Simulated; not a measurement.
# Bands, cutoff and cost in G0W0 for Ge5H2 (hydrogen-terminated (110) film, 5 layers)

Wanted: a G0W0 gap for Ge5H2 (hydrogen-terminated (110) film, 5 layers) that is converged in bands and cutoff, or an estimate of the limit.

Calculated with an electronic-structure code; G0W0 on PBEsol, plane waves, PAW; PAW set soft_1.

## Step 1: The structure

The cell holds 14 atoms: 10 Ge and 4 H. Its edges and angles: a = 4.001 Å, b = 5.658 Å, c = 44.200 Å, α = 90.0°, β = 90.0°, γ = 90.0°. It derives from Ge. Vacuum lies along c.

The structure was relaxed with PBEsol (ions only). The runs that relaxed it are not among those shown. The Coulomb interaction is cut off across the vacuum.

## Step 2: 596 empty bands, screening to 41 eV

G0W0 replaces the xc potential by the self-energy, built once from these orbitals. Only a window of levels is corrected, while the sums run over the empty bands that the input names. This step takes PAW set soft_1 files.

input.yaml reads:

```yaml
crystal:
  lattice:
    - [4.000810168, 0.0, 0.0]
    - [0.0, 5.658, 0.0]
    - [0.0, 0.0, 44.2]
  atoms:
    - { symbol: Ge, position: [0.0, 0.0029421802, 0.4100844888] }
    - { symbol: Ge, position: [0.0, 0.7500327669, 0.4547781632] }
    - { symbol: Ge, position: [0.5, 0.4999672331, 0.4547781632] }
    - { symbol: Ge, position: [0.5, 0.2470578198, 0.4100844888] }
    - { symbol: Ge, position: [0.0, -0.0002244837, 0.5] }
    - { symbol: Ge, position: [0.0, 0.7500327669, 0.5452218368] }
    - { symbol: Ge, position: [0.5, 0.4999672331, 0.5452218368] }
    - { symbol: Ge, position: [0.5, 0.2502244837, 0.5] }
    - { symbol: Ge, position: [0.0, 0.0029421802, 0.5899155112] }
    - { symbol: Ge, position: [0.5, 0.2470578198, 0.5899155112] }
    - { symbol: H, position: [0.0, 0.8436833107, 0.381492143] }
    - { symbol: H, position: [0.5, 0.4063166893, 0.381492143] }
    - { symbol: H, position: [0.0, 0.8436833107, 0.618507857] }
    - { symbol: H, position: [0.5, 0.4063166893, 0.618507857] }
  periodic: [true, true, false]
kpoints:
  mp_grid: { grid: [4, 4, 1] }
hamiltonian:
  xc: pbesol
  pseudopotentials: { kind: paw, paw: { folder: soft_1 }, xc_functional: pbe }
scf:
  occupations: { method: fixed }
gw:
  n_empty_bands: 596
  ecut_chi: 41
  qp_bands: [v4, c4]
  qp_kpoints: band_edges
  screening: { model: contour_deformation }
```

On the command line:

```bash
$ dft run input.yaml --threads 3 --pin off --max-ram 92160MiB --backend cuda --events-out ev --progress --plain --runs-dir out --devices 1 --max-vram 13GiB
```

Numbers of over 12 decimals in the logs are rounded to 6 here.

The log of the run:

```text
GPUs: using 1 of 1 available (devices: 1).
Engine: dft, x86_64-unknown-linux-gnu
Pseudopotentials: kind: paw
Pseudopotential: Ge, paw, valence charge 14, recommended cutoff 420 eV (normal), soft_1/Ge.paw
Pseudopotential: H, paw, valence charge 1, recommended cutoff 420 eV (normal), soft_1/H.paw
Functional definition: PBEsol
  exchange = pbesol_x
  correlation = pbesol_c
device memory: the entry about to start is reckoned to put 6.2 GiB on a device that reports 39.9 GiB free (of which the cap on the GPU budget leaves the run 13.0 GiB)
GPU FFT provider: cuFFT
GPU libraries: cuBLAS 13.8.2, cuFFT 12.4.0, cuSOLVER 12.3.4
Crystal: 14 atoms, lattice volume = 1000.537 Å³
Basis set: ecut = 420 eV, 19689 PW (Γ)
Bands: 87, of which v1, the nominal top of the filled ones, is band 72 counted from 1 (71 counted from 0)
Symmetry: 8 space group operations
Space group: Pmma (ITA 51), of the structure as read, at distance tolerance 1.0e-4 Å
k-points: 9 of 16
Non-local potential: Ge, projectors of the file, l = 0: 2, l = 1: 2, l = 2: 3, l = 3: 1
Non-local potential: H, projectors of the file, l = 0: 2, l = 1: 1
PAW form: soft (Blöchl's): semilocal exchange-correlation on the pseudo side does not see the compensation charge
PAW frozen core: Ge, regenerated for the run's functional, and the local potential with it (the file was generated under x = pbe(κ = 0.804, μ = 0.219515), c = pbe(β = 0.066725))
PAW one-centre angular grid: Ge, 590 points (default); XC on 64 Gauss nodes
PAW one-centre angular grid: H, 110 points (default); XC on 64 Gauss nodes
Initial density: superposition of atomic densities (neutral atoms: chi_scale 0, normalization atom)
Initial wavefunctions: pseudopotential atomic-orbital guess
GPU buffer pool allocated for 324000 grid points (all kernels)
GPU transforms: local potential and band sums: pruned to the plane-wave sphere, on 27×40×300
Functional: x = pbesol(κ = 0.804, μ = 0.123457), c = pbesol(β = 0.046)
SCF iter   1: F=—  HF=-42597.480912 eV  |F-HF|=—  |Δ(HF+E_count)|=         —  Δρ=2.38e-2  dr2=4.70e0  ethr=3.10e-3  ⟨swp⟩=6.1  Hψ=2705  notcnv=0  defer=108
preconditioner: auto → Resta (q_TF=auto, 1.975 Å⁻¹)  ε∞=1.4  [insulator: Δε(μ)=0.777 eV  Ē_g=22.056 eV  n_scr=134 (ndim 8)  ℏωp=14.1 eV  f_vac=0.709  ε∞_Penn≈1.4  vacuum switching on, ρ_ref=3.5e-2 e/Å³]
SCF iter   2: F=—  HF=-42596.482373 eV  |F-HF|=—  |Δ(HF+E_count)|=   9.99e-1  Δρ=1.08e-2  dr2=9.68e-1  ethr=3.10e-3  ⟨swp⟩=2.0  Hψ=1051  notcnv=0  defer=111
SCF iter   3: F=—  HF=-42596.353309 eV  |F-HF|=—  |Δ(HF+E_count)|=   1.29e-1  Δρ=2.22e-3  dr2=4.97e-1  ethr=6.73e-4  ⟨swp⟩=3.8  Hψ=1027  notcnv=0  defer=117
SCF iter   4: F=—  HF=-42596.281032 eV  |F-HF|=—  |Δ(HF+E_count)|=   7.23e-2  Δρ=1.17e-3  dr2=2.58e-2  ethr=3.45e-4  ⟨swp⟩=3.3  Hψ=1101  notcnv=0  defer=116
SCF iter   5: F=—  HF=-42596.278703 eV  |F-HF|=—  |Δ(HF+E_count)|=   2.33e-3  Δρ=4.66e-4  dr2=1.10e-3  ethr=1.79e-5  ⟨swp⟩=3.9  Hψ=1017  notcnv=0  defer=117
SCF iter   6: F=—  HF=-42596.278948 eV  |F-HF|=—  |Δ(HF+E_count)|=   2.45e-4  Δρ=9.19e-5  dr2=5.76e-5  ethr=7.63e-7  ⟨swp⟩=3.2  Hψ=1131  notcnv=0  defer=117
SCF iter   7: F=—  HF=-42596.278972 eV  |F-HF|=—  |Δ(HF+E_count)|=   2.42e-5  Δρ=2.35e-5  dr2=7.79e-6  ethr=4.00e-8  ⟨swp⟩=3.0  Hψ=1542  notcnv=0  defer=115
SCF iter   8: F=—  HF=-42596.278972 eV  |F-HF|=—  |Δ(HF+E_count)|=   7.23e-7  Δρ=9.18e-6  dr2=6.49e-7  ethr=5.41e-9  ⟨swp⟩=3.7  Hψ=1528  notcnv=0  defer=115
SCF iter   9: F=-42596.278973 eV  HF=-42596.278973 eV  |F-HF|=2.48e-9  |Δ(HF+E_count)|=   5.88e-7  Δρ=2.24e-6  dr2=3.28e-8  ethr=6.94e-11  ⟨swp⟩=18.3  Hψ=4092  notcnv=0
SCF 1 converged in 9 iterations: F = -42596.278973 eV  dr2 = 3.28e-8
  greatest PAW one-centre occupation: 0.998 electrons in one spin orbital (limit 2), on the Ge atom at site 9 (counted from 0), in its partial waves of l = 2
device memory: the entry about to start is reckoned to put 7.0 GiB (of the 7.3 GiB reckoned in all, the device holds 0.3 GiB already) on a device that reports 43.1 GiB free (of which the cap on the GPU budget leaves the run 12.7 GiB)
NSCF: frozen V_eff on 9 k-points
the band table was solved once the SCF had ended and its energy, with any forces and stress, was formed, with the checks that follow a solve (3867 applications of the Hamiltonian). They found nothing against the state; the energy, forces and stress were not computed again (output.eigenvalues in the input reference)
device memory: the entry about to start is reckoned to put 11.2 GiB on a device that reports 43.6 GiB free (of which the cap on the GPU budget leaves the run 13.0 GiB)
NSCF: frozen V_eff on 9 k-points
G₀W₀ screening: q 1/9
[... further progress lines ...]
SCF converged after 9 iterations
Free energy (F): -42596.278973 eV
Harris-Foulkes:  -42596.278973 eV  (|F-HF|=2.48e-9)
Internal energy: -42596.278973 eV  (E = F + TS)
E sigma→0 (E₀):  -42596.278973 eV
Fermi energy:    -4.257452 eV
--- Per-component energies (eV) ---
  E_band       = -3306.947699
  E_kinetic    = 979.628686
  E_local      = -658702.854171  (includes V_loc(G=0)·N_el)
  E_nonlocal   = 2202.335542
  E_hartree    = 327919.686427
  E_xc         = -742.780347
  E_vxc        = -693.178550  (∫ρ·V_xc dr)
  E_paw        = -19733.226876  (= ΣΔE_a)
  E_vpaw       = -2932.250124  (= ΣTr[D̂ρ^β])
  E_aug_tail   = -0.003408  (compensation charges beyond the density's cutoff)
  E_ewald      = 305471.755797
  E_core_change = 9.179378  (= ΣΔE_core)
  E_smearing   = -0.000000  (= −TS)
  E_closure    = -0.000000  (closes the sum)
  Σ components = -42596.278973   (vs F -42596.278973, Δ=0.00e0)
--- Band table (eV; the first three rows and the last of 9) ---
  k-point 0: bands = [... 68 lower, -5.2965, -4.9339, -4.8083, -4.2575, -3.2487, -3.0894, -2.7481, -2.4913, ... 11 higher]
  k-point 1: bands = [... 68 lower, -5.4924, -5.2806, -5.0986, -4.9613, -3.2060, -3.1481, -2.9634, -2.6204, ... 11 higher]
  k-point 2: bands = [... 68 lower, -5.7586, -5.6765, -5.6724, -5.5372, -3.5868, -3.2669, -2.7203, -2.6905, ... 11 higher]
  k-point 8: bands = [... 68 lower, -6.3502, -6.3502, -5.9303, -5.9303, -2.9665, -2.9665, -1.2791, -1.2791, ... 11 higher]
  ° read free of the cell's end (the report's vacuum.weakly_bound_levels)
--- G₀W₀: contour deformation, 7 samples at zero and on the imaginary axis and 1 off it, 16 q-points, 596 empty bands' worth ---
  eigenvalues of the whole cell's RPA ε∞ on this k-mesh (on a slab, of 1 + 4πα/V) = 1.2302, 3.7309, 8.5027; static W/v taken at q = 0 is 0.364742
  gw.qp_kpoints: band_edges: 5 of 9 stored k-points solved, in 1 pass; an edge of the gap read off the rows below is read off those points alone
    valence top: of the k-points left out ik 4 came nearest to being solved in a further pass, in band 72 (counted from 1, as in the quasiparticle table): it holds the edge there only if its correction is more favourable than any solved in that band by at least 1.107 eV; those differ by 0.151 eV
    conduction bottom: of the k-points left out ik 3 came nearest to being solved in a further pass, in band 74 (counted from 1, as in the quasiparticle table): it holds the edge there only if its correction is more favourable than any solved in that band by at least 0.662 eV; those differ by 0.560 eV
  `?` marks the rows in doubt; gw_qp.tsv's column doubts and the gw_qp event give each row's grounds
    ik  band        ε_KS         Σx   Σc(E_QP)       V_xc       Z   E_QP_lin       E_QP  E_QP is
     0    69     -5.2965   -15.4405     1.4748   -13.9101  0.7373    -5.3522    -5.3521  root
     0    70     -4.9339   -14.5140     1.0200   -13.4865  0.7435    -4.9413    -4.9413  root
     0    71     -4.8083   -15.5018     1.3828   -14.0764  0.7378    -4.8510    -4.8509  root
     0    72     -4.2575   -15.5750     1.1819   -14.4129  0.7457    -4.2376    -4.2376  root
     0    73     -3.2487    -7.3568    -3.5143   -11.2954  0.7482    -2.8170    -2.8244  root
     0    74     -3.0894   -11.7831    -3.1191   -15.8633  0.7444    -2.0798    -2.1283  root
     0    75     -2.7481    -7.6655    -3.5830   -11.7742  0.7412    -2.2092    -2.2224  root
     0    76     -2.4913    -6.4132    -3.4016   -10.1782  0.7539    -2.1227    -2.1279  root
     1    69     -5.4924   -15.3952     1.3325   -14.0633  0.7377    -5.4917    -5.4917  root
     1    70     -5.2806   -14.7594     1.2565   -13.4741  0.7395    -5.3094    -5.3094  root
     1    71     -5.0986   -15.4230     1.4733   -13.8888  0.7353    -5.1596    -5.1594  root
     1    72     -4.9613   -15.1910     1.3427   -13.8144  0.7380    -4.9952    -4.9952  root
     1    73     -3.2060    -9.7809    -3.2252   -13.7566  0.7470    -2.4294    -2.4555  root
     1    74     -3.1481    -7.7543    -3.3868   -11.6026  0.7473    -2.6777    -2.6866  root
     1    75     -2.9634    -9.6835    -3.2253   -13.5744  0.7464    -2.2706    -2.2977  root
     1    76     -2.6204    -8.1020    -3.5613   -12.2360  0.7383    -2.0309    -2.0476  root
     2    69     -5.7586   -15.3548     1.7157   -13.4862  0.7225    -5.9125    -5.9114  root
     2    70     -5.6765   -14.9920     1.4453   -13.4840  0.7354    -5.7394    -5.7392  root
     2    71     -5.6724   -15.2737     1.6780   -13.5252  0.7318    -5.7430    -5.7428  root
     2    72     -5.5372   -15.4386     1.6605   -13.6825  0.7308    -5.6330    -5.6328  root
     2    73     -3.5868    -9.6567    -3.1207   -13.4832  0.7497    -2.8600    -2.8810  root
     2    74     -3.2669   -10.0377    -3.0387   -13.7272  0.7462    -2.5931    -2.6161  root
     2    75     -2.7203    -8.8624    -3.3174   -12.8669  0.7403    -2.0100    -2.0332  root
     2    76     -2.6905    -7.7824    -3.4357   -11.6938  0.7433    -2.2048    -2.2149  root
[...]
6    75     -2.8030    -7.5805    -3.3997   -11.3977  0.7498    -2.3782    -2.3856  root
     6    76     -2.8030    -7.5805    -3.3997   -11.3977  0.7498    -2.3782    -2.3856  root
     8    69     -6.3502   -15.0256     1.8336   -13.0449  0.7241    -6.4981    -6.4973  root
     8    70     -6.3502   -15.0256     1.8336   -13.0449  0.7241    -6.4981    -6.4973  root
     8    71     -5.9303   -14.8913     1.5402   -13.2699  0.7332    -6.0117    -6.0116  root
     8    72     -5.9303   -14.8913     1.5402   -13.2699  0.7332    -6.0117    -6.0116  root
     8    73     -2.9665    -9.6599    -3.1932   -13.5332  0.7470    -2.2641    -2.2864  root ?
     8    74     -2.9665    -9.6599    -3.1932   -13.5332  0.7470    -2.2641    -2.2864  root ?
     8    75     -1.2791    -8.6362    -3.8579   -13.2222  0.7325    -0.5216    -0.5509  root
     8    76     -1.2791    -8.6362    -3.8579   -13.2222  0.7325    -0.5216    -0.5509  root
```

It took 80 s on 1 × NVIDIA H100 80GB HBM3 (shared by 6 runs) with 3 threads of AMD EPYC 7R13 (Zen 3), shared host; peak memory 3.9 GiB; 2.1 min of CPU time.

Numbers from this step:

```yaml
bands_summed: 668
plane_waves_in_the_screening_matrix: 555
q_points_in_the_mesh: 16
g0w0_gap_on_the_mesh: 1.357 eV
k_of_the_valence_top: 0, 0, 0
k_of_the_conduction_bottom: 0, -0.5, 0
starting_gap_on_the_mesh: 0.6707 eV
z_at_the_valence_top: 0.7457
z_at_the_conduction_bottom: 0.7497
least_direct_g0w0_gap_on_the_computed_points: 1.413 eV
```

The gap on the mesh goes from 0.67 eV to 1.36 eV, a correction of +0.69 eV. Between the two edge states, bare exchange in place of the xc potential would open the gap by 4.99 eV, and correlation takes back 4.30 eV.

## Step 3: 1475 empty bands, screening to 75 eV

Another rung: the empty bands reach about as high as the screening cutoff, so the two stay in balance.

Changes to input.yaml since step 2:

```diff
@@ -28,5 +28,6 @@
   occupations: { method: fixed }
+  convergence: { dr2_threshold: 1.0e-10 }
 gw:
-  n_empty_bands: 596
-  ecut_chi: 41
+  n_empty_bands: 1475
+  ecut_chi: 75.0
   qp_bands: [v4, c4]
```

The log of the run:

```text
GPUs: using 1 of 1 available (devices: 1).
[...]
GPU FFT provider: cuFFT
GPU libraries: cuBLAS 13.8.2, cuFFT 12.4.0, cuSOLVER 12.3.4
Crystal: 14 atoms, lattice volume = 1000.537 Å³
Basis set: ecut = 420 eV, 19689 PW (Γ)
Bands: 87, of which v1, the nominal top of the filled ones, is band 72 counted from 1 (71 counted from 0)
[... 1 set-up line left out ...]
[...]
k-points: 9 of 16
[...]
GPU buffer pool allocated for 324000 grid points (all kernels)
[...]
SCF iter   1: F=—  HF=-42597.480912 eV  |F-HF|=—  |Δ(HF+E_count)|=         —  Δρ=2.38e-2  dr2=4.70e0  ethr=3.10e-3  ⟨swp⟩=6.1  Hψ=2705  notcnv=0  defer=108
[...]
SCF iter  12: F=-42596.278973 eV  HF=-42596.278973 eV  |F-HF|=5.09e-11  |Δ(HF+E_count)|=  4.44e-10  Δρ=2.79e-8  dr2=9.21e-12  ethr=1.00e-12  ⟨swp⟩=17.6  Hψ=4229  notcnv=0
SCF 1 converged in 12 iterations: F = -42596.278973 eV  dr2 = 9.21e-12
[...]
NSCF: frozen V_eff on 9 k-points
[...]
WARN: eigensolver did not converge (k=4): 2 band(s) unlocked after 6 eigensolves, warm-restarted (20 sweeps on the last) at ethr=2.60e-11 eV (storage-precision floor; scheduled 1.00e-12 eV) (lowest unlocked band 1550, counted from 0; max residual 1.94e-4 eV among the unlocked bands, 1.94e-4 eV over every band; other slots of this pass that fall short are told together in one closing line; warning suppressed until the next SCF loop or pass starts)
G₀W₀ screening: q 1/9
[... further progress lines ...]
SCF converged after 12 iterations
Free energy (F): -42596.278973 eV
[...]
k-point 2: bands = [... 68 lower, -5.7586, -5.6765, -5.6723, -5.5372, -3.5868, -3.2669, -2.7203, -2.6905, ... 11 higher]
  k-point 8: bands = [... 68 lower, -6.3502, -6.3502, -5.9303, -5.9303, -2.9665, -2.9665, -1.2790, -1.2790, ... 11 higher]
  ° read free of the cell's end (the report's vacuum.weakly_bound_levels)
[...]
band pass: the eigensolver left bands unlocked in 1 slot; of largest residual, k=4: 1 band unlocked, the lowest band 1551 (counted from 1), max residual 1.94e-4 eV over all its bands; `*` marks the rows of those k-points, and any row can be off: every row's sums read bands of every k-point
  bands read: the sum over 1547 bands ends inside a degenerate multiplet in 3 slots, whose members it reads at an even weight; the widest, k=6: bands 1547 to 1548 (counted from 1) at 1/2 each
[...]
0    69     -5.2965   -15.4405     1.1583   -13.9101  0.7324    -5.6739    -5.6686  root
     0    70     -4.9338   -14.5140     0.7107   -13.4865  0.7397    -5.2540    -5.2506  root
     0    71     -4.8083   -15.5018     1.0450   -14.0764  0.7341    -5.1940    -5.1886  root
     0    72     -4.2574   -15.5750     0.8279   -14.4129  0.7416    -4.5955    -4.5915  root
     0    73     -3.2486    -7.3568    -3.6765   -11.2954  0.7475    -2.9841    -2.9866  root
     0    74     -3.0894   -11.7831    -3.4536   -15.8633  0.7405    -2.4436    -2.4628  root
     0    75     -2.7481    -7.6655    -3.7643   -11.7742  0.7404    -2.3989    -2.4037  root
     0    76     -2.4913    -6.4132    -3.5410   -10.1782  0.7530    -2.2655    -2.2674  root
[...]
8    73     -2.9665    -9.6599    -3.4444   -13.5332  0.7444    -2.5307    -2.5377  root
     8    74     -2.9665    -9.6599    -3.4444   -13.5332  0.7444    -2.5307    -2.5377  root
     8    75     -1.2790    -8.6362    -4.1004   -13.2222  0.7305    -0.7827    -0.7934  root
     8    76     -1.2790    -8.6362    -4.1004   -13.2222  0.7305    -0.7827    -0.7934  root
[key lines of the parts left out:]
Fermi energy:    -4.257446 eV
```

Elapsed: 1.9 min, on 1 × NVIDIA H100 80GB HBM3 (shared by 6 runs) with 3 threads; peak memory 9.3 GiB; 2.9 min of CPU time.

This step gave:

* bands summed: 1547
* plane waves in the screening matrix: 1437
* q-points in the mesh: 16
* G0W0 gap on the mesh: 1.462 eV
* k of the valence top: 0, 0, 0
* k of the conduction bottom: 0, -0.5, 0
* starting gap on the mesh: 0.6707 eV
* Z at the valence top: 0.7416
* Z at the conduction bottom: 0.7478
* least direct G0W0 gap on the computed points: 1.605 eV

Against the run with 4×4×1 mesh, 596 empty bands, screening to 41 eV, PAW set soft_1 files, the gap moves by +0.11 eV.

## Step 4: Convergence and cost

Times are wall times on 1 × NVIDIA H100 80GB HBM3 (shared by 6 runs) with 3 threads of AMD EPYC 7R13 (Zen 3), shared host, good to a factor of about two.

```tsv
mesh	files	frequency	bands summed	cutoff (eV)	start (eV)	G0W0 (eV)	time	host memory (GiB)
4×4×1	PAW set soft_1	contour deformation	668	41	0.671	1.357	80 s	3.9
4×4×1	PAW set soft_1	contour deformation	1547	75	0.671	1.462	1.9 min	9.3
```

How the two edges are built up, in eV (the quasiparticle level is the starting level plus Σx plus Σc less Vxc):

```tsv
run	edge	start	Σx	Σc	Vxc	Z	QP
668 bands	valence top	-4.26	-15.57	1.18	-14.41	0.75	-4.24
668 bands	conduction bottom	-3.59	-9.66	-3.12	-13.48	0.75	-2.88
1547 bands	valence top	-4.26	-15.57	0.83	-14.41	0.74	-4.59
1547 bands	conduction bottom	-3.59	-9.66	-3.37	-13.48	0.75	-3.13
```

## Step 5: Outcome

| Property | Result |
| --- | --- |
| 668 bands, 41 eV | 1.357 eV |
| 1547 bands, 75 eV | 1.462 eV |
| estimated limit in bands and cutoff | 1.54 eV |
| mesh and start | 4×4×1, PBEsol |

In words: A line in one over the bands through the two rungs gives 1.54 eV, +0.08 eV from the top rung; with two points alone it is an unchecked estimate. The rungs stand 0.19 eV (668 bands) and 0.08 eV (1547 bands) from it. From 668 to 1547 bands the gap moves by +0.11 eV. Σc changes by −0.35 eV at the valence top and −0.25 eV at the conduction bottom, so the levels themselves move more than the gap between them. In a film the band edges may be surface states, so its gap need not approach the bulk's. At these cutoffs the gaps of films stand short of the band limit, often by tenths of an eV, while the trend with thickness is less touched. The mesh in the plane is coarse for a sheet; gap and any exciton binding can still move on denser ones. The many-body steps are scalar-relativistic: spin-orbit coupling is not in them.

[Paths, hosts, dates, memory and timing lines, banners, echoed tables and standing remarks are left out of the program output.]

[Logs are printed without paths, hosts, clocks, repeated set-up lines and the standing remarks that a program may print on its own settings, such as how far it seeks lower states.]

[Runs of the session that timed out or met a known fault of the program may be left out.]

[Cells called generated may have been cut or substituted from an entry of the Crystallography Open Database or the Materials Project.]

[Hosts, paths, dates, database ids (printed as entryN), source tags and the programs' standing remarks are cut or masked in the printed files.]
